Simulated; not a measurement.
**The perfect Sn wire along [100], 9 atoms a period, H-terminated**

Wanted: the relaxed geometry and the bands of the Sn wire along [100], 9 atoms a period, H-terminated.

Method: DFT PBE, plane waves, PAW; relaxation of a wire's period; PAW set soft_1, in the first sound run; inputs show where later runs differ.

## (1) The structure

The cell holds 21 atoms: 9 Sn and 12 H. Its edges and angles: a = 15.471 Å, b = 15.471 Å, c = 6.650 Å, α = 90.0°, β = 90.0°, γ = 90.0°. Vacuum lies along a and b. The structure's axis is c.

## (2) Relaxation of atoms and period

Band widths follow the bond lengths, so the wire is relaxed first. The atoms and the third cell vector are free; the box across stays fixed as vacuum. A Fermi-Dirac smearing is set since the result may be a metal. The pressure printed is a third of the stress's trace over the whole box, vacuum included; only the stress along the axis is relaxed.

File input.yaml:

```yaml
crystal:
  lattice:
    - [15.471, 0.0, 0.0]
    - [0.0, 15.471, 0.0]
    - [0.0, 0.0, 6.65]
  atoms:
    - { symbol: Sn, position: [0.285072909, 0.499991143, 0.0] }
    - { symbol: Sn, position: [0.499991143, 0.285072909, 0.0] }
    - { symbol: Sn, position: [0.499991143, 0.714909377, 0.0] }
    - { symbol: Sn, position: [0.714909377, 0.499991143, 0.0] }
    - { symbol: H, position: [0.219766014, 0.434684248, 0.151934281] }
    - { symbol: H, position: [0.434684248, 0.219766014, 0.151934281] }
    - { symbol: H, position: [0.565298038, 0.780216272, 0.151934281] }
    - { symbol: H, position: [0.780216272, 0.565298038, 0.151934281] }
    - { symbol: Sn, position: [0.392532026, 0.60745026, 0.25] }
    - { symbol: Sn, position: [0.60745026, 0.392532026, 0.25] }
    - { symbol: H, position: [0.327225131, 0.672757155, 0.401934281] }
    - { symbol: H, position: [0.672757155, 0.327225131, 0.401934281] }
    - { symbol: Sn, position: [0.499991143, 0.499991143, 0.5] }
    - { symbol: H, position: [0.327225131, 0.327225131, 0.598065719] }
    - { symbol: H, position: [0.672757155, 0.672757155, 0.598065719] }
    - { symbol: Sn, position: [0.392532026, 0.392532026, 0.75] }
    - { symbol: Sn, position: [0.60745026, 0.60745026, 0.75] }
    - { symbol: H, position: [0.219766014, 0.565298038, 0.848065719] }
    - { symbol: H, position: [0.434684248, 0.780216272, 0.848065719] }
    - { symbol: H, position: [0.565298038, 0.219766014, 0.848065719] }
    - { symbol: H, position: [0.780216272, 0.434684248, 0.848065719] }
kpoints:
  mp_grid: { grid: [1, 1, 13] }
scf:
  occupations: { method: fermi_dirac, width: 0.05 }
hamiltonian:
  xc: pbe
  pseudopotentials: { kind: paw, paw: { folder: soft_1 } }
relax:
  cell: { fix: [a, b, alpha, beta, gamma] }
  max_steps: 45
  f_tol: 0.03
```

On the command line:

```
dft run input.yaml --threads 4 --pin off --max-ram 16384MiB --backend cpu --events-out ev --progress --plain --runs-dir out
```

Numbers of over 12 decimals in the logs are rounded to 6 here.

What it wrote:

```text
Engine: dft, aarch64-unknown-linux-gnu
Pseudopotentials: kind: paw
Pseudopotential: Sn, paw, valence charge 14, recommended cutoff 420 eV (normal), soft_1/Sn.paw
Pseudopotential: H, paw, valence charge 1, recommended cutoff 420 eV (normal), soft_1/H.paw
Functional definition: PBE
  parameter kappa = 0.804
  parameter beta = 0.066725
  exchange = pbe_x(kappa = kappa, mu = beta*pi^2/3)
  correlation = pbe_c(beta = beta)
Crystal: 21 atoms, lattice volume = 1591.690 Å³
Basis set: ecut = 420 eV, 31067 PW (Γ), exchange–correlation on 216×216×90 points (8 copies of the dense FFT grid, shifted against one another)
Bands: 90, of which v1, the nominal top of the filled ones, is band 69 counted from 1 (68 counted from 0)
Symmetry: 8 space group operations
Space group: P-42m (ITA 111), of the structure as read, at distance tolerance 1.2e-4 Å
k-points: 7 of 13
Non-local potential: Sn, projectors of the file, l = 0: 2, l = 1: 2, l = 2: 2, l = 3: 1
Non-local potential: H, projectors of the file, l = 0: 2, l = 1: 1
PAW form: soft (Blöchl's): semilocal exchange-correlation on the pseudo side does not see the compensation charge
PAW one-centre angular grid: Sn, 590 points (default); XC on 64 Gauss nodes
PAW one-centre angular grid: H, 110 points (default); XC on 64 Gauss nodes
Initial density: superposition of atomic densities (neutral atoms: chi_scale 0, normalization atom)
Initial wavefunctions: pseudopotential atomic-orbital guess
Functional: x = pbe(κ = 0.804, μ = 0.219515), c = pbe(β = 0.066725)
SCF iter   1: F=—  HF=-54407.217414 eV  |F-HF|=—  |Δ(HF+E_count)|=         —  Δρ=2.59e-2  dr2=1.09e1  ethr=3.10e-3  ⟨swp⟩=8.0  Hψ=3113  notcnv=0  defer=6
preconditioner: auto → Resta (q_TF=auto, 1.815 Å⁻¹)  ε∞=1.6  [insulator: Δε(μ)=2.448 eV  Ē_g=8.205 eV  σ=0.050 eV  W_gap=1.00  n_scr=150 (ndim 8)  ℏωp=6.4 eV  f_vac=0.628  D(μ)=0.00/eV (n_scr^D=0)  ε∞_Penn≈1.6  vacuum switching on, ρ_ref=4.9e-3 e/Å³]
SCF iter   2: F=—  HF=-54404.401641 eV  |F-HF|=—  |Δ(HF+E_count)|=    2.82e0  Δρ=9.08e-3  dr2=1.79e0  ethr=3.10e-3  ⟨swp⟩=4.0  Hψ=1002  notcnv=0  defer=95
SCF iter   3: F=—  HF=-54404.016484 eV  |F-HF|=—  |Δ(HF+E_count)|=   3.85e-1  Δρ=3.16e-3  dr2=4.09e-1  ethr=1.30e-3  ⟨swp⟩=4.0  Hψ=894  notcnv=0  defer=95
SCF iter   4: F=—  HF=-54403.936767 eV  |F-HF|=—  |Δ(HF+E_count)|=   7.97e-2  Δρ=8.98e-4  dr2=1.61e-2  ethr=2.96e-4  ⟨swp⟩=3.9  Hψ=991  notcnv=0  defer=96
SCF iter   5: F=—  HF=-54403.938797 eV  |F-HF|=—  |Δ(HF+E_count)|=   2.03e-3  Δρ=3.30e-4  dr2=1.53e-3  ethr=1.17e-5  ⟨swp⟩=2.3  Hψ=891  notcnv=0  defer=96
SCF iter   6: F=—  HF=-54403.939633 eV  |F-HF|=—  |Δ(HF+E_count)|=   8.36e-4  Δρ=9.17e-5  dr2=1.35e-4  ethr=1.11e-6  ⟨swp⟩=2.0  Hψ=702  notcnv=0  defer=96
SCF iter   7: F=—  HF=-54403.939768 eV  |F-HF|=—  |Δ(HF+E_count)|=   1.35e-4  Δρ=1.46e-5  dr2=3.56e-6  ethr=9.76e-8  ⟨swp⟩=2.0  Hψ=702  notcnv=0  defer=96
SCF iter   8: F=—  HF=-54403.939869 eV  |F-HF|=—  |Δ(HF+E_count)|=   1.02e-4  Δρ=4.01e-6  dr2=3.11e-7  ethr=2.58e-9  ⟨swp⟩=2.0  Hψ=1066  notcnv=0  defer=96
SCF iter   9: F=-54403.939870 eV  HF=-54403.939870 eV  |F-HF|=8.11e-9  |Δ(HF+E_count)|=   7.11e-7  Δρ=1.07e-6  dr2=2.68e-8  ethr=7.25e-11  ⟨swp⟩=5.4  Hψ=2134  notcnv=0
SCF 1 converged in 9 iterations: F = -54403.939870 eV  dr2 = 2.68e-8
  greatest PAW one-centre occupation: 0.991 electrons in one spin orbital (limit 2), on the Sn atom at site 2 (counted from 0), in its partial waves of l = 2
relax step   1: F+E_penalty+E_count = -54403.93986995 eV  Δ(F+E_penalty+E_count) = +0.000e0 eV  max|allowed force component| = 1.820e-1 eV/Å  Δτ_max = 0.0000 Å  P = -0.409 GPa  Ω = 1591.690 Å³  fix = [a, b, alpha, beta, gamma]  reactions: a -0.413, b -0.413 GPa  (9 SCF iters, dr2 threshold 1.00e-7 eV, accepted)
Crystal: 21 atoms, lattice volume = 1577.340 Å³
Basis set: ecut = 420 eV, 30771 PW (Γ), exchange–correlation on 216×216×90 points (8 copies of the dense FFT grid, shifted against one another)
Initial density: handed on by an earlier stage of this run
Initial wavefunctions: those handed on with the density
iter 1 solved again at ethr=3.91e-4 eV; its pass at ethr=3.10e-3 eV (dr2=5.40e-1 eV) is discarded
SCF iter   1: F=—  HF=-54403.610222 eV  |F-HF|=—  |Δ(HF+E_count)|=         —  Δρ=7.17e-3  dr2=5.40e-1  ethr=3.91e-4  ⟨swp⟩=4.4  Hψ=3279  notcnv=0
preconditioner: auto → Resta (q_TF=auto, 1.818 Å⁻¹)  ε∞=1.6  [insulator: Δε(μ)=2.981 eV  Ē_g=8.214 eV  σ=0.050 eV  W_gap=1.00  n_scr=158 (ndim 8)  ℏωp=6.5 eV  f_vac=0.693  D(μ)=0.00/eV (n_scr^D=0)  ε∞_Penn≈1.6  vacuum switching on, ρ_ref=4.9e-3 e/Å³]
SCF iter   2: F=—  HF=-54403.548208 eV  |F-HF|=—  |Δ(HF+E_count)|=   6.20e-2  Δρ=3.38e-3  dr2=1.09e-1  ethr=3.91e-4  ⟨swp⟩=3.1  Hψ=835  notcnv=0
SCF iter   3: F=—  HF=-54403.546671 eV  |F-HF|=—  |Δ(HF+E_count)|=   1.54e-3  Δρ=7.46e-4  dr2=1.72e-2  ethr=7.91e-5  ⟨swp⟩=2.9  Hψ=937  notcnv=0
SCF iter   4: F=—  HF=-54403.543753 eV  |F-HF|=—  |Δ(HF+E_count)|=   2.92e-3  Δρ=1.43e-4  dr2=6.14e-4  ethr=1.25e-5  ⟨swp⟩=2.3  Hψ=887  notcnv=0  defer=1
SCF iter   5: F=—  HF=-54403.543901 eV  |F-HF|=—  |Δ(HF+E_count)|=   1.48e-4  Δρ=5.22e-5  dr2=5.89e-5  ethr=4.45e-7  ⟨swp⟩=2.0  Hψ=768  notcnv=0  defer=1
SCF iter   6: F=—  HF=-54403.543931 eV  |F-HF|=—  |Δ(HF+E_count)|=   3.00e-5  Δρ=1.43e-5  dr2=7.34e-6  ethr=4.27e-8  ⟨swp⟩=2.3  Hψ=986  notcnv=0  defer=1
SCF iter   7: F=-54403.543932 eV  HF=-54403.543932 eV  |F-HF|=5.54e-7  |Δ(HF+E_count)|=   8.07e-7  Δρ=6.01e-6  dr2=4.38e-7  ethr=1.50e-9  ⟨swp⟩=5.9  Hψ=2106  notcnv=0
SCF 2 converged in 7 iterations: F = -54403.543932 eV  dr2 = 4.38e-7
  greatest PAW one-centre occupation: 0.990 electrons in one spin orbital (limit 2), on the Sn atom at site 12 (counted from 0), in its partial waves of l = 2
relax step   2: F+E_penalty+E_count = -54403.54393235 eV  Δ(F+E_penalty+E_count) = +3.959e-1 eV  max|allowed force component| = 1.235e0 eV/Å  Δτ_max = 0.1928 Å  P = +0.647 GPa  Ω = 1577.340 Å³  energy of the carried Pulay correction = +1.138e-3 eV  fix = [a, b, alpha, beta, gamma]  (7 SCF iters, dr2 threshold 2.07e-6 eV, rejected (line search))
Crystal: 21 atoms, lattice volume = 1586.269 Å³
Basis set: ecut = 420 eV, 30931 PW (Γ), exchange–correlation on 216×216×90 points (8 copies of the dense FFT grid, shifted against one another)
iter 1 solved again at ethr=2.41e-4 eV; its pass at ethr=3.10e-3 eV (dr2=3.33e-1 eV) is discarded
SCF iter   1: F=—  HF=-54404.099923 eV  |F-HF|=—  |Δ(HF+E_count)|=         —  Δρ=5.51e-3  dr2=3.33e-1  ethr=2.41e-4  ⟨swp⟩=4.3  Hψ=3329  notcnv=0
[...]
SCF 3 converged in 10 iterations: F = -54404.040473 eV  dr2 = 1.60e-10
  greatest PAW one-centre occupation: 0.991 electrons in one spin orbital (limit 2), on the Sn atom at site 0 (counted from 0), in its partial waves of l = 2
relax step   3: F+E_penalty+E_count = -54404.04047286 eV  Δ(F+E_penalty+E_count) = -1.006e-1 eV  max|allowed force component| = 7.056e-2 eV/Å  Δτ_max = 0.0531 Å  P = -0.055 GPa  Ω = 1586.269 Å³  energy of the carried Pulay correction = +4.287e-4 eV  fix = [a, b, alpha, beta, gamma]  reactions: a -0.053, b -0.053 GPa  (10 SCF iters, accepted)
[...]
relax step   4: F+E_penalty+E_count = -54404.04298915 eV  Δ(F+E_penalty+E_count) = -2.516e-3 eV  max|allowed force component| = 3.973e-2 eV/Å  Δτ_max = 0.0267 Å  P = -0.006 GPa  Ω = 1581.946 Å³  energy of the carried Pulay correction = +7.717e-4 eV  fix = [a, b, alpha, beta, gamma]  reactions: a -0.010, b -0.010 GPa  (6 SCF iters, dr2 threshold 3.11e-7 eV, accepted)
[...]
relax step   5: F+E_penalty+E_count = -54404.04607165 eV  Δ(F+E_penalty+E_count) = -3.083e-3 eV  max|allowed force component| = 3.556e-3 eV/Å  Δτ_max = 0.0159 Å  P = -0.003 GPa  Ω = 1580.649 Å³  energy of the carried Pulay correction = +8.747e-4 eV  fix = [a, b, alpha, beta, gamma]  reactions: a -0.004, b -0.004 GPa  (6 SCF iters, dr2 threshold 9.87e-8 eV, accepted)
Initial wavefunctions: pseudopotential atomic-orbital guess (no wavefunctions were taken with the density)
iter 1 solved again at ethr=6.00e-7 eV; its pass at ethr=3.10e-3 eV (dr2=8.28e-4 eV) is discarded
SCF iter   1: F=—  HF=-54404.045122 eV  |F-HF|=—  |Δ(HF+E_count)|=         —  Δρ=7.21e-6  dr2=1.54e-7  ethr=6.00e-7  ⟨swp⟩=4.0  Hψ=5045  notcnv=0
eigensolver tolerance schedule: the retry pair's looser diagonalisation over-reported the residual by 5378.40 of it (diagonalisation noise at an unbounded share of the residual, at the tolerance the schedule requests for it); recorded, not acted on — ethr = c·dr2/N_el stays at c = 1.0e-1
preconditioner: auto → Resta (q_TF=auto, 1.817 Å⁻¹)  ε∞=1.7  [insulator: Δε(μ)=2.980 eV  Ē_g=7.966 eV  σ=0.050 eV  W_gap=1.00  n_scr=158 (ndim 8)  ℏωp=6.5 eV  f_vac=0.678  D(μ)=0.00/eV (n_scr^D=0)  ε∞_Penn≈1.7  vacuum switching on, ρ_ref=4.6e-3 e/Å³]
SCF iter   2: F=—  HF=-54404.045201 eV  |F-HF|=—  |Δ(HF+E_count)|=   7.86e-5  Δρ=3.69e-6  dr2=4.46e-8  ethr=1.12e-10  ⟨swp⟩=3.6  Hψ=1317  notcnv=0
SCF iter   3: F=—  HF=-54404.045201 eV  |F-HF|=—  |Δ(HF+E_count)|=   1.17e-7  Δρ=1.89e-6  dr2=8.97e-9  ethr=3.24e-11  ⟨swp⟩=2.9  Hψ=1068  notcnv=0
SCF iter   4: F=—  HF=-54404.045201 eV  |F-HF|=—  |Δ(HF+E_count)|=   4.38e-8  Δρ=2.11e-7  dr2=1.43e-9  ethr=6.50e-12  ⟨swp⟩=3.0  Hψ=1187  notcnv=0
SCF iter   5: F=-54404.045201 eV  HF=-54404.045201 eV  |F-HF|=1.46e-11  |Δ(HF+E_count)|=  3.20e-10  Δρ=6.75e-8  dr2=1.22e-10  ethr=1.00e-12  ⟨swp⟩=3.6  Hψ=2548  notcnv=0
SCF 6 converged in 5 iterations: F = -54404.045201 eV  dr2 = 1.22e-10
  greatest PAW one-centre occupation: 0.990 electrons in one spin orbital (limit 2), on the Sn atom at site 0 (counted from 0), in its partial waves of l = 2
relax step   6: F+E_penalty+E_count = -54404.04520089 eV  Δ(F+E_penalty+E_count) = +8.708e-4 eV  max|allowed force component| = 3.540e-3 eV/Å  Δτ_max = 0.0000 Å  P = -0.004 GPa  Ω = 1580.649 Å³  fix = [a, b, alpha, beta, gamma]  reactions: a -0.004, b -0.004 GPa  stress off target by 1.80e-3 GPa on what of the cell is left free  SCF on the basis re-selected at this cell (its energy is not comparable with the rows above)  (5 SCF iters)
basis re-selected at this cell: Δ(F+E_penalty+E_count) = +8.708e-4 eV, ΔP = -0.000 GPa vs the last step (what re-selecting the basis moved, of the pressure what is left beyond the Pulay correction that the steps carried, after the strain that the cell walked since its last selection, with what the two solves' SCF thresholds leave and, on support functions, any second-order correction that the steps lacked; it is no m [...]
SCF converged after 5 iterations
Free energy (F): -54404.045201 eV
Harris-Foulkes:  -54404.045201 eV  (|F-HF|=1.46e-11)
Internal energy: -54404.045201 eV  (E = F + TS)
E sigma→0 (E₀):  -54404.045201 eV
Fermi energy:    -1.876616 eV
--- Per-component energies (eV) ---
  E_band       = -2405.864837
  E_kinetic    = 1662.172259
  E_local      = -45618.913495  (includes V_loc(G=0)·N_el)
  E_nonlocal   = 1311.116405
  E_hartree    = 22010.377358
  E_xc         = -1226.670794
  E_vxc        = -843.421021  (∫ρ·V_xc dr)
  E_paw        = -39342.049275  (= ΣΔE_a)
  E_vpaw       = -2937.563642  (= ΣTr[D̂ρ^β])
  E_aug_tail   = -0.008046  (compensation charges beyond the density's cutoff)
  E_ewald      = 6799.930387
  E_smearing   = -0.000000  (= −TS)
  E_closure    = 0.000000  (closes the sum)
  Σ components = -54404.045201   (vs F -54404.045201, Δ=0.00e0)
--- Forces (eV/Å), atoms counted from 1 ---
  atom   1  Sn    -0.00104063     0.00000000     0.00000000
  atom   2  Sn    -0.00000000    -0.00104063     0.00000000
  atom   3  Sn    -0.00000000     0.00104063     0.00000000
  atom   4  Sn     0.00104063     0.00000000     0.00000000
  atom   5  H      0.00318927    -0.00016236     0.00023537
  atom   6  H     -0.00016236     0.00318927     0.00023537
  atom   7  H      0.00016236    -0.00318927     0.00023537
  atom   8  H     -0.00318927     0.00016236     0.00023537
  atom   9  Sn    -0.00354020     0.00354020     0.00036970
  atom  10  Sn     0.00354020    -0.00354020     0.00036970
  atom  11  H      0.00156972    -0.00156972     0.00118414
  atom  12  H     -0.00156972     0.00156972     0.00118414
  atom  13  Sn     0.00000000     0.00000000     0.00000000
  atom  14  H      0.00156972     0.00156972    -0.00118414
  atom  15  H     -0.00156972    -0.00156972    -0.00118414
  atom  16  Sn    -0.00354020    -0.00354020    -0.00036970
  atom  17  Sn     0.00354020     0.00354020    -0.00036970
  atom  18  H      0.00318927     0.00016236    -0.00023537
  atom  19  H     -0.00016236    -0.00318927    -0.00023537
  atom  20  H      0.00016236     0.00318927    -0.00023537
  atom  21  H     -0.00318927    -0.00016236    -0.00023537
  max |Σ_I F_I| component: 4.88e-19 eV/Å
--- Stress (GPa, compression-positive) ---
       -0.004452       0.000000       0.000000
        0.000000      -0.004452      -0.000000
        0.000000      -0.000000      -0.001798
  P = ⅓ Tr σ = -0.0036 GPa (-0.036 kbar)
--- Relaxed structure (5 steps of the walk, 4 accepted, 1 SCFs on fresh bases) ---
  F+E_penalty+E_count = -54404.04520089 eV   max|allowed force component| = 3.540e-3 eV/Å   (the final SCF, on the basis selected at the relaxed cell)
  cell:  # Å, volume = 1580.6494 Å³
    - [15.471, 0.0, 0.0]
    - [0.0, 15.471, 0]
    - [0.0, 0, 6.603874]
  atoms:
    - { symbol: Sn, position: [0.288968, 0.499991, 0] }
    - { symbol: Sn, position: [0.499991, 0.288968, 0] }
    - { symbol: Sn, position: [0.499991, 0.711015, 0] }
    - { symbol: Sn, position: [0.711015, 0.499991, 0] }
    - { symbol: H, position: [0.222305, 0.436334, 0.148770] }
    - { symbol: H, position: [0.436334, 0.222305, 0.148770] }
    - { symbol: H, position: [0.563649, 0.777677, 0.148770] }
    - { symbol: H, position: [0.777677, 0.563649, 0.148770] }
    - { symbol: Sn, position: [0.394866, 0.605116, 0.247177] }
    - { symbol: Sn, position: [0.605116, 0.394866, 0.247177] }
    - { symbol: H, position: [0.330204, 0.669778, 0.400128] }
    - { symbol: H, position: [0.669778, 0.330204, 0.400128] }
    - { symbol: Sn, position: [0.499991, 0.499991, 0.5] }
    - { symbol: H, position: [0.330204, 0.330204, 0.599872] }
    - { symbol: H, position: [0.669778, 0.669778, 0.599872] }
    - { symbol: Sn, position: [0.394866, 0.394866, 0.752823] }
    - { symbol: Sn, position: [0.605116, 0.605116, 0.752823] }
    - { symbol: H, position: [0.222305, 0.563649, 0.851230] }
    - { symbol: H, position: [0.436334, 0.777677, 0.851230] }
    - { symbol: H, position: [0.563649, 0.222305, 0.851230] }
    - { symbol: H, position: [0.777677, 0.436334, 0.851230] }
```

The job ended after 2.4 min (4 threads of Arm Neoverse V1, shared host; peak memory 2.9 GiB; 9.7 min of CPU time).

The steps of the relaxation:

| step | energy less that of the first step (eV) | largest force component (eV/Å) | pressure (GPa) | volume (Å³) |
| --- | --- | --- | --- | --- |
| 1 | 0.0000 | 0.1820 | -0.41 | 1591.69 |
| 2 | 0.3959 | 1.2355 | 0.65 | 1577.34 |
| 3 | -0.1006 | 0.0706 | -0.06 | 1586.27 |
| 4 | -0.1031 | 0.0397 | -0.01 | 1581.95 |
| 5 | -0.1062 | 0.0036 | 0.00 | 1580.65 |
| 6* | -0.1053 | 0.0035 | 0.00 | 1580.65 |

Relaxation steps marked * repeat the geometry before them on a plane-wave basis chosen anew for their cell, so energy and pressure can jump there. Relaxation step 2 was tried and not accepted.

The run keeps the 8 symmetry operations that it works with, so distortions that break them were not tested.

```
cell as run  before  after  change
      c (Å)   6.650  6.604  -0.7 %
```

The atoms that moved most (Å, along periodic axes as changes of fractional coordinates times the final cell, across vacuum about the mean position):

| atom | dx | dy | dz | length |
| --- | --- | --- | --- | --- |
| H15 | -0.046 | -0.046 | 0.012 | 0.066 |
| H12 | -0.046 | 0.046 | -0.012 | 0.066 |
| H11 | 0.046 | -0.046 | -0.012 | 0.066 |
| H14 | 0.046 | 0.046 | 0.012 | 0.066 |
| Sn1 | 0.060 | 0.000 | 0.000 | 0.060 |
| Sn2 | 0.000 | 0.060 | 0.000 | 0.060 |
| Sn3 | 0.000 | -0.060 | 0.000 | 0.060 |
| Sn4 | -0.060 | 0.000 | 0.000 | 0.060 |

The relaxed structure:

```cif
data_structure
_symmetry_space_group_name_H-M 'P 1'
_symmetry_Int_Tables_number 1
_cell_length_a 15.4710
_cell_length_b 15.4710
_cell_length_c 6.6039
_cell_angle_alpha 90.000
_cell_angle_beta 90.000
_cell_angle_gamma 90.000
_cell_volume 1580.65
loop_
_atom_site_label
_atom_site_type_symbol
_atom_site_fract_x
_atom_site_fract_y
_atom_site_fract_z
_atom_site_occupancy
Sn1 Sn 0.28897 0.49999 0.00000 1
Sn2 Sn 0.49999 0.28897 0.00000 1
Sn3 Sn 0.49999 0.71101 0.00000 1
Sn4 Sn 0.71101 0.49999 0.00000 1
H5 H 0.22231 0.43633 0.14877 1
H6 H 0.43633 0.22231 0.14877 1
H7 H 0.56365 0.77768 0.14877 1
H8 H 0.77768 0.56365 0.14877 1
Sn9 Sn 0.39487 0.60512 0.24718 1
Sn10 Sn 0.60512 0.39487 0.24718 1
H11 H 0.33020 0.66978 0.40013 1
H12 H 0.66978 0.33020 0.40013 1
Sn13 Sn 0.49999 0.49999 0.50000 1
H14 H 0.33020 0.33020 0.59987 1
H15 H 0.66978 0.66978 0.59987 1
Sn16 Sn 0.39487 0.39487 0.75282 1
Sn17 Sn 0.60512 0.60512 0.75282 1
H18 H 0.22231 0.56365 0.85123 1
H19 H 0.43633 0.77768 0.85123 1
H20 H 0.56365 0.22231 0.85123 1
H21 H 0.77768 0.43633 0.85123 1
```

Numbers from this step:

```
cell length along the wire : 6.604 Å
```

The cell's length comes to 6.604 Å with spin left out.

[end of part 1 of 2]

[Logs are printed without paths, hosts, clocks, repeated set-up lines and the standing remarks that a program may print on its own settings, such as how far it seeks lower states.]

[Hosts, paths, dates, database ids (printed as entryN), source tags and the programs' standing remarks are cut or masked in the printed files.]
